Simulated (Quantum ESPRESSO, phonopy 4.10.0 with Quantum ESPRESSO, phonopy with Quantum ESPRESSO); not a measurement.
## WSe2, 4 layers: zone-centre modes from displaced atoms

Is this structure of WSe2, 4 layers stable at the zone centre?

Main program and level: Quantum ESPRESSO 7.5; DFT LDA, scalar-relativistic, plane waves, JTH PAW pseudopotentials (first level).

## 1. Starting point

The cell holds 12 atoms: 4 W and 8 Se. Cell: a = 3.280 Å, b = 3.280 Å, c = 37.800 Å, α = 90.0°, β = 90.0°, γ = 120.0°. Vacuum lies along c.

## 2. The level's own cell, Quantum ESPRESSO PBEsol+D3

A level has its own equilibrium cell, which is sought here; levels that aren't relaxed below take the first one's cell. Plane waves with GBRV ultrasoft potentials: the basis doesn't move with the atoms and converges with the cutoff.

This step: DFT PBEsol+D3, plane waves, GBRV ultrasoft pseudopotentials (Quantum ESPRESSO 7.5).

Contents of relax.py:

```python
import os
import numpy as np
from ase.io import read, write
from ase.calculators.espresso import Espresso, EspressoProfile
from ase.constraints import FixSymmetry
from ase.optimize import BFGS
from ase.filters import FrechetCellFilter

def calculator(label):
    return Espresso(profile=EspressoProfile(command='mpirun -n 16 pw.x -nk 16', pseudo_dir=os.path.abspath('pseudo')), directory=label,
                    pseudopotentials={'W': 'W.upf', 'Se': 'Se.upf'}, kpts=(9, 9, 1),
                    input_data=dict(ecutwfc=54.0, ecutrho=324.0, occupations='smearing', smearing='gaussian', degauss=0.002, conv_thr=1e-10,
                                    mixing_beta=0.7, electron_maxstep=200, tprnfor=True, tstress=True, vdw_corr='dft-d3', dftd3_version=3))

atoms = read('POSCAR')
atoms.set_constraint(FixSymmetry(atoms, symprec=1e-3))
atoms.calc = calculator('relax')
opt = BFGS(FrechetCellFilter(atoms, mask=[1, 1, 0, 0, 0, 1]), trajectory='relax.traj')
if not opt.run(fmax=0.002, steps=80):
    raise RuntimeError('relaxation not converged')
print('cell', atoms.cell.cellpar().round(4), 'volume per atom', round(atoms.get_volume() / len(atoms), 4))
```

Contents of POSCAR:

```
W  Se
 1.0000000000000000
     1.6399999999999999   -2.8405633244129582    0.0000000000000000
     1.6399999999999999    2.8405633244129582    0.0000000000000000
     0.0000000000000000    0.0000000000000000   37.7999999999999972
 W   Se 
   4   8
Direct
  0.3333333333333333  0.6666666666666666  0.2428571428571428
  0.6666666666666666  0.3333333333333333  0.4142857142857143
  0.3333333333333333  0.6666666666666666  0.5857142857142857
  0.6666666666666666  0.3333333333333333  0.7571428571428571
  0.6666666666666666  0.3333333333333333  0.2873015873015873
  0.6666666666666666  0.3333333333333333  0.1984126984126984
  0.3333333333333333  0.6666666666666666  0.4587301587301588
  0.3333333333333333  0.6666666666666666  0.3698412698412699
  0.6666666666666666  0.3333333333333333  0.6301587301587303
  0.6666666666666666  0.3333333333333333  0.5412698412698413
  0.3333333333333333  0.6666666666666666  0.8015873015873016
  0.3333333333333333  0.6666666666666666  0.7126984126984127
```

Launch:

```sh
$ python relax.py
```

Output:

```text

```

It took 23 min on 16 MPI ranks of Arm Neoverse V1, shared host.

The run was cut off at its time limit.

The time allotted to this level ran out, so this level gives no phonons.

## 3. Relaxing the cell, Quantum ESPRESSO LDA

A level has its own equilibrium cell, which is sought here; levels that aren't relaxed below take the first one's cell. Plane waves with JTH PAW potentials: the basis doesn't move with the atoms and converges with the cutoff.

The potential files change with the level, under the same file names as before.

This step: DFT LDA, scalar-relativistic, plane waves, JTH PAW pseudopotentials (Quantum ESPRESSO 7.5).

relax.py, as its differences from that of step 2:

```diff
@@ -11,4 +11,4 @@
                     pseudopotentials={'W': 'W.upf', 'Se': 'Se.upf'}, kpts=(9, 9, 1),
-                    input_data=dict(ecutwfc=54.0, ecutrho=324.0, occupations='smearing', smearing='gaussian', degauss=0.002, conv_thr=1e-10,
-                                    mixing_beta=0.7, electron_maxstep=200, tprnfor=True, tstress=True, vdw_corr='dft-d3', dftd3_version=3))
+                    input_data=dict(ecutwfc=54.0, ecutrho=270.0, occupations='smearing', smearing='gaussian', degauss=0.002, conv_thr=1e-10,
+                                    mixing_beta=0.7, electron_maxstep=200, tprnfor=True, tstress=True))
```

POSCAR is that of step 2.

Launch:

```sh
$ python relax.py
```

Output:

```text
[banners, grids, parts of the stress and lines that vanish by symmetry left out]
[clock times left out]
Step          Energy          fmax
BFGS:    0   -60269.199031        0.467864
BFGS:    1   -60269.221042        0.383316
BFGS:    2   -60269.250936        0.181145
BFGS:    3   -60269.252265        0.176476
[...]
BFGS:   25   -60269.272145        0.007634
BFGS:   26   -60269.272145        0.000600
cell [  3.2509   3.2509  37.8     90.      90.     120.    ] volume per atom 28.8305
```

It took 25 min on 16 MPI ranks; 6.7 h of CPU time.

Relaxation path (22 of 27):

```
step  energy less that of the first step (eV)  largest force (eV/Å)  volume (Å³)
   1                                   0.0000                0.4679       352.18
   2                                  -0.0220                0.3332       351.81
   3                                  -0.0519                0.0725       350.48
   5                                  -0.0668                0.2087       347.14
   6                                  -0.0690                0.1434       346.16
   7                                  -0.0699                0.0227       345.59
   8                                  -0.0699                0.0101       345.65
  10                                  -0.0700                0.0304       345.75
  11                                  -0.0701                0.0478       345.85
  12                                  -0.0703                0.0697       345.99
  13                                  -0.0708                0.0859       346.12
  15                                  -0.0718                0.0439       346.05
  16                                  -0.0721                0.0279       345.90
  17                                  -0.0721                0.0155       345.83
  18                                  -0.0722                0.0112       345.83
  20                                  -0.0722                0.0179       345.91
  21                                  -0.0722                0.0208       345.97
  22                                  -0.0723                0.0335       346.07
  23                                  -0.0724                0.0434       346.16
  25                                  -0.0730                0.0388       346.18
  26                                  -0.0731                0.0076       346.02
  27                                  -0.0731                0.0006       345.97
```

```
cell as run  before  after  change
      a (Å)   3.280  3.251  -0.9 %
      b (Å)   3.280  3.251  -0.9 %
```

The atoms that moved most (Å, along periodic axes as changes of fractional coordinates times the final cell, across vacuum about the mean position):

```
atom     dx     dy      dz  length
 Se6  0.000  0.000   0.130   0.130
Se11  0.000  0.000  -0.130   0.130
  W1  0.000  0.000   0.115   0.115
  W4  0.000  0.000  -0.115   0.115
 Se5  0.000  0.000   0.103   0.103
Se12  0.000  0.000  -0.103   0.103
 Se9  0.000  0.000  -0.050   0.050
 Se8  0.000  0.000   0.050   0.050
```

The relaxed structure:

```xyz
12
Lattice="1.6255 -2.8154 0.0000 1.6255 2.8154 0.0000 0.0000 0.0000 37.8000" Properties=species:S:1:pos:R:3
W     1.6255    0.9385    9.2948
W     1.6255   -0.9385   15.6971
W     1.6255    0.9385   22.1029
W     1.6255   -0.9385   28.5052
Se    1.6255   -0.9385   10.9629
Se    1.6255   -0.9385    7.6304
Se    1.6255    0.9385   17.3647
Se    1.6255    0.9385   14.0295
Se    1.6255   -0.9385   23.7705
Se    1.6255   -0.9385   20.4353
Se    1.6255    0.9385   30.1696
Se    1.6255    0.9385   26.8371
```

Worked out from the results:

```
area per atom : 0.763 Å²
```

The cutoff is raised for this step, since the stress converges more slowly than the forces and a low one would shrink the cell.

## 4. Forces on displaced atoms, Quantum ESPRESSO LDA (own cell)

At the zone centre all cells move alike, so single atoms of the unit cell are moved, by 0.02 Å along the few directions that symmetry leaves unlike. In this tall cell the chosen directions point almost along c, so the in-plane shifts are only some thousandths of an Å and the in-plane and shear modes carry more noise.

Contents of forces.py:

```python
import os
import numpy as np
from ase.io import read, write
from ase.calculators.espresso import Espresso, EspressoProfile
from glob import glob

def calculator(label):
    return Espresso(profile=EspressoProfile(command='mpirun -n 16 pw.x -nk 16', pseudo_dir=os.path.abspath('pseudo')), directory=label,
                    pseudopotentials={'W': 'W.upf', 'Se': 'Se.upf'}, kpts=(9, 9, 1),
                    input_data=dict(ecutwfc=40.0, ecutrho=200.0, occupations='smearing', smearing='gaussian', degauss=0.002, conv_thr=1e-10,
                                    mixing_beta=0.7, electron_maxstep=200, tprnfor=True, tstress=False))

forces = []
for name in sorted(glob('POSCAR-*')):
    atoms = read(name, format='vasp')
    atoms.calc = calculator(name.replace('POSCAR', 'disp'))
    forces.append(atoms.get_forces())
    print(name, 'energy', round(atoms.get_potential_energy(), 6), 'eV  largest force', round(float(abs(forces[-1]).max()), 5), 'eV/A', flush=True)
np.save('forces.npy', np.array(forces))
```

Contents of POSCAR:

```
W  Se
 1.0000000000000000
     1.6254563008420890   -2.8153728985414599    0.0000000000000000
     1.6254563008420886    2.8153728985414594    0.0000000000000000
     0.0000000000000000    0.0000000000000000   37.7999999999999972
 W   Se 
   4   8
Direct
  0.3333333333333333  0.6666666666666666  0.2458947000000000
  0.6666666666666666  0.3333333333333333  0.4152667000000000
  0.3333333333333333  0.6666666666666666  0.5847333000000000
  0.6666666666666666  0.3333333333333333  0.7541053000000000
  0.6666666666666666  0.3333333333333333  0.2900235000000000
  0.6666666666666666  0.3333333333333333  0.2018634000000000
  0.3333333333333333  0.6666666666666666  0.4593829000000000
  0.3333333333333333  0.6666666666666666  0.3711509000000000
  0.6666666666666666  0.3333333333333333  0.6288491000000000
  0.6666666666666666  0.3333333333333333  0.5406171000000000
  0.3333333333333333  0.6666666666666666  0.7981366000000000
  0.3333333333333333  0.6666666666666666  0.7099765000000000
```

Contents of displace.py:

```python
import phonopy
from phonopy.interface.calculator import read_crystal_structure, write_supercells_with_displacements

cell, info = read_crystal_structure('POSCAR', interface_mode='vasp')
ph = phonopy.Phonopy(cell, supercell_matrix=[1, 1, 1], primitive_matrix='P')
ph.generate_displacements(distance=0.02)
write_supercells_with_displacements('vasp', ph.supercell, ph.supercells_with_displacements)
ph.save('phonopy_disp.yaml')
print(len(ph.supercells_with_displacements), 'displaced supercells of', len(ph.supercell), 'atoms')
```

Launch:

```sh
$ python displace.py
$ python forces.py
```

Output:

```text
[banners, grids, parts of the stress and lines that vanish by symmetry left out]
POSCAR-001 energy -60269.18437 eV  largest force 0.60514 eV/A
POSCAR-002 energy -60269.184424 eV  largest force 0.60176 eV/A
[...]
POSCAR-011 energy -60269.187004 eV  largest force 0.34397 eV/A
POSCAR-012 energy -60269.187183 eV  largest force 0.32469 eV/A
```

Elapsed: 21 min, on 16 MPI ranks; 5.7 h of CPU time.

The largest force components lie between 0.32 and 0.61 eV/Å. The forces are taken at 40 Ry, well under the cutoff of the relaxation, so they carry a larger basis error.

## 5. Force constants by phonopy, Quantum ESPRESSO LDA (own cell)

Forces over shifts give the constants, symmetry fills in the rest, and the drift of the forces is removed so that the acoustic modes vanish at Γ.

Contents of phonons.py:

```python
import numpy as np
import phonopy

ph = phonopy.load('phonopy_disp.yaml', produce_fc=False, is_nac=False)
f = np.load('forces.npy')
ph.forces = f - f.mean(axis=1, keepdims=True)
ph.produce_force_constants()
ph.symmetrize_force_constants()
ph.run_qpoints([[0, 0, 0]])
print('THz', np.round(ph.qpoints.frequencies[0], 3))
ph.set_irreps([0, 0, 0], degeneracy_tolerance=0.05)
ph.show_irreps()
```

Launch:

```sh
$ python phonons.py
```

Output:

```text
THz [-0.    -0.     0.     0.303  0.303  0.433  0.511  0.511  0.668  0.668
  0.826  1.075  5.257  5.257  5.271  5.271  5.29   5.29   5.298  5.298
  7.455  7.455  7.459  7.459  7.489  7.489  7.489  7.489  7.506  7.529
  7.558  7.572  9.28   9.301  9.33   9.334]

-------------------------------
  Irreducible representations
-------------------------------
q-point: [0. 0. 0.]
Point group: -3m
Point group at q-point: -3m

Original rotation matrices:

     1         2         3         4         5         6
 --------  --------  --------  --------  --------  --------
  1  0  0  -1  0  0   0 -1  0   0  1  0  -1  1  0   1 -1  0
  0  1  0   0 -1  0   1 -1  0  -1  1  0  -1  0  0   1  0  0
  0  0  1   0  0 -1   0  0  1   0  0 -1   0  0  1   0  0 -1

     7         8         9        10        11        12
 --------  --------  --------  --------  --------  --------
  0  1  0   0 -1  0   1 -1  0  -1  1  0  -1  0  0   1  0  0
  1  0  0  -1  0  0   0 -1  0   0  1  0  -1  1  0   1 -1  0
  0  0 -1   0  0  1   0  0 -1   0  0  1   0  0 -1   0  0  1

Transformation matrix:

 1.000  0.000  0.000
-0.000  1.000  0.000
 0.000  0.000  1.000

Rotation matrices after transformation matrix:

     E         i        C3        S6        C3        S6
 --------  --------  --------  --------  --------  --------
  1  0  0  -1  0  0   0 -1  0   0  1  0  -1  1  0   1 -1  0
  0  1  0   0 -1  0   1 -1  0  -1  1  0  -1  0  0   1  0  0
  0  0  1   0  0 -1   0  0  1   0  0 -1   0  0  1   0  0 -1

    C2'       sgd       C2'       sgd       C2'       sgd
 --------  --------  --------  --------  --------  --------
  0  1  0   0 -1  0   1 -1  0  -1  1  0  -1  0  0   1  0  0
  1  0  0  -1  0  0   0 -1  0   0  1  0  -1  1  0   1 -1  0
  0  0 -1   0  0  1   0  0 -1   0  0  1   0  0 -1   0  0  1

Character table:

  1 (  -0.000): Not found. Try adjusting tolerance value in IRREPS.
    ( 3,   0.0) ( 3, 180.0) ( 0,   0.0) ( 0,   0.0) ( 0,   0.0) ( 0,   0.0)
    ( 1, 180.0) ( 1,   0.0) ( 1, 180.0) ( 1,   0.0) ( 1, 180.0) ( 1,   0.0)

  4 (   0.303): Eg
    ( 2,   0.0) ( 2,   0.0) ( 1, 180.0) ( 1, 180.0) ( 1, 180.0) ( 1, 180.0)
    ( 0,   0.0) ( 0,   0.0) ( 0,   0.0) ( 0,   0.0) ( 0,   0.0) ( 0,   0.0)

  6 (   0.433): A1g
    ( 1,   0.0) ( 1,   0.0) ( 1,   0.0) ( 1,   0.0) ( 1,   0.0) ( 1,   0.0)
    ( 1,   0.0) ( 1,   0.0) ( 1,   0.0) ( 1,   0.0) ( 1,   0.0) ( 1,   0.0)

  7 (   0.511): Eu
    ( 2,   0.0) ( 2, 180.0) ( 1, 180.0) ( 1,   0.0) ( 1, 180.0) ( 1,   0.0)
    ( 0,   0.0) ( 0,   0.0) ( 0,   0.0) ( 0,   0.0) ( 0,   0.0) ( 0,   0.0)

  9 (   0.668): Eg
    ( 2,   0.0) ( 2,   0.0) ( 1, 180.0) ( 1, 180.0) ( 1, 180.0) ( 1, 180.0)
    ( 0,   0.0) ( 0,   0.0) ( 0,   0.0) ( 0,   0.0) ( 0,   0.0) ( 0,   0.0)

 11 (   0.826): A2u
    ( 1,   0.0) ( 1, 180.0) ( 1,   0.0) ( 1, 180.0) ( 1,   0.0) ( 1, 180.0)
    ( 1, 180.0) ( 1,   0.0) ( 1, 180.0) ( 1,   0.0) ( 1, 180.0) ( 1,   0.0)

 12 (   1.075): A1g
    ( 1,   0.0) ( 1,   0.0) ( 1,   0.0) ( 1,   0.0) ( 1,   0.0) ( 1,   0.0)
    ( 1,   0.0) ( 1,   0.0) ( 1,   0.0) ( 1,   0.0) ( 1,   0.0) ( 1,   0.0)

 13 (   5.257): Not found. Try adjusting tolerance value in IRREPS.
    ( 8,   0.0) ( 0,   0.0) ( 4, 180.0) ( 0,   0.0) ( 4, 180.0) ( 0,   0.0)
    ( 0,   0.0) ( 0,   0.0) ( 0,   0.0) ( 0,   0.0) ( 0,   0.0) ( 0,   0.0)

 21 (   7.455): Not found. Try adjusting tolerance value in IRREPS.
    (12,   0.0) ( 0,   0.0) ( 0,   0.0) ( 0,   0.0) ( 0,   0.0) ( 0,   0.0)
    ( 0,   0.0) ( 4,   0.0) ( 0,   0.0) ( 4,   0.0) ( 0,   0.0) ( 4,   0.0)

 33 (   9.280): Not found. Try adjusting tolerance value in IRREPS.
    ( 4,   0.0) ( 0,   0.0) ( 4,   0.0) ( 0,   0.0) ( 4,   0.0) ( 0,   0.0)
    ( 0,   0.0) ( 4,   0.0) ( 0,   0.0) ( 4,   0.0) ( 0,   0.0) ( 4,   0.0)
```

Worked out from the results:

- highest optical zone-centre mode (no LO-TO term): 311.3 cm⁻¹
- lowest optical zone-centre mode: 10.09 cm⁻¹

No LO-TO term; unit eigenvectors of the mass-weighted matrix. The modes at Γ (shares of kinetic energy by element, %); the lowest 24 and highest 6 of 36:

```
mode  frequency (cm⁻¹)  W %  Se %
   1               0.0   54    46
   2               0.0   54    46
   3               0.0   54    46
   4              10.1   54    46
   5              10.1   54    46
   6              14.4   54    46
   7              17.0   54    46
   8              17.0   54    46
   9              22.3   54    46
  10              22.3   54    46
  11              27.6   54    46
  12              35.9   54    46
  13             175.3    0   100
  14             175.3    0   100
  15             175.8    0   100
  16             175.8    0   100
  17             176.4    0   100
  18             176.4    0   100
  19             176.7    0   100
  20             176.7    0   100
  21             248.7   46    54
  22             248.7   46    54
  23             248.8   46    54
  24             248.8   46    54
  31             252.1    0   100
  32             252.6    0   100
  33             309.6   46    54
  34             310.2   46    54
  35             311.2   46    54
  36             311.3   46    54
```

Displacements in mode 6 (14.4 cm⁻¹), the largest set to 1:
```
W1   0.00  0.00  1.00
W2   0.00  0.00  0.45
W3   0.00  0.00 -0.45
W4   0.00  0.00 -1.00
Se5  0.00  0.00  0.99
Se6  0.00  0.00  1.00
Se7  0.00  0.00  0.43
Se8  0.00  0.00  0.46
Se9  0.00  0.00 -0.46
Se10 0.00  0.00 -0.43
Se11 0.00  0.00 -1.00
Se12 0.00  0.00 -0.99
```

Displacements in mode 21 (248.7 cm⁻¹), the largest set to 1:
```
W1  -0.07 -0.01  0.00
W2   0.86  0.07  0.00
W3  -0.86 -0.07  0.00
W4   0.07  0.01  0.00
Se5  0.08  0.01  0.00
Se6  0.08  0.01  0.00
Se7 -1.00 -0.08  0.00
Se8 -1.00 -0.08  0.00
Se9  1.00  0.08  0.00
Se10 1.00  0.08  0.00
Se11-0.08 -0.01  0.00
Se12-0.08 -0.01  0.00
```

The lowest optical mode at Γ lies at 10 cm⁻¹. The 9 lowest optical modes, in which whole layers slide or breathe, lie at 10, 14, 17, 22, 28 and 36 cm⁻¹.

## 6. What came out

| Quantity | Value |
| --- | --- |
| space group after relaxation | P-3m1 |
| highest optical zone-centre mode (no LO-TO term) (first level) | 311.3 cm⁻¹ |

In words: With Quantum ESPRESSO LDA the optical modes of WSe2 at the zone centre run from 10 to 311 cm⁻¹, so it is stable at Γ. The rigid-layer modes lie at 10, 14, 17, 22, 28 and 36 cm⁻¹ with LDA. The shear modes among them rest on in-plane shifts of a few thousandths of an Å and are less sure than the breathing modes. No phonons were obtained from Quantum ESPRESSO PBEsol+D3. These are harmonic frequencies at zero temperature: anharmonic shifts and linewidths and thermal expansion are left out. Spin-orbit coupling is left out, which can matter for the heavy elements here. The sheet is repeated along c with vacuum between and no cut of the Coulomb interaction. The slab follows the bulk's usual stacking. Volumes include the vacuum, so their changes are changes of area. Without a dispersion term the binding between layers is left to the functional's own error: LDA binds by chance, gradient-corrected functionals hardly bind.

[Host names and launcher messages were left out of these logs when they were recorded.]

[Logs are printed without paths, hosts, clocks, repeated set-up lines and the standing remarks that a program may print on its own settings, such as how far it seeks lower states.]

[Hosts, paths, dates, database ids (printed as entryN), source tags and the programs' standing remarks are cut or masked in the printed files.]
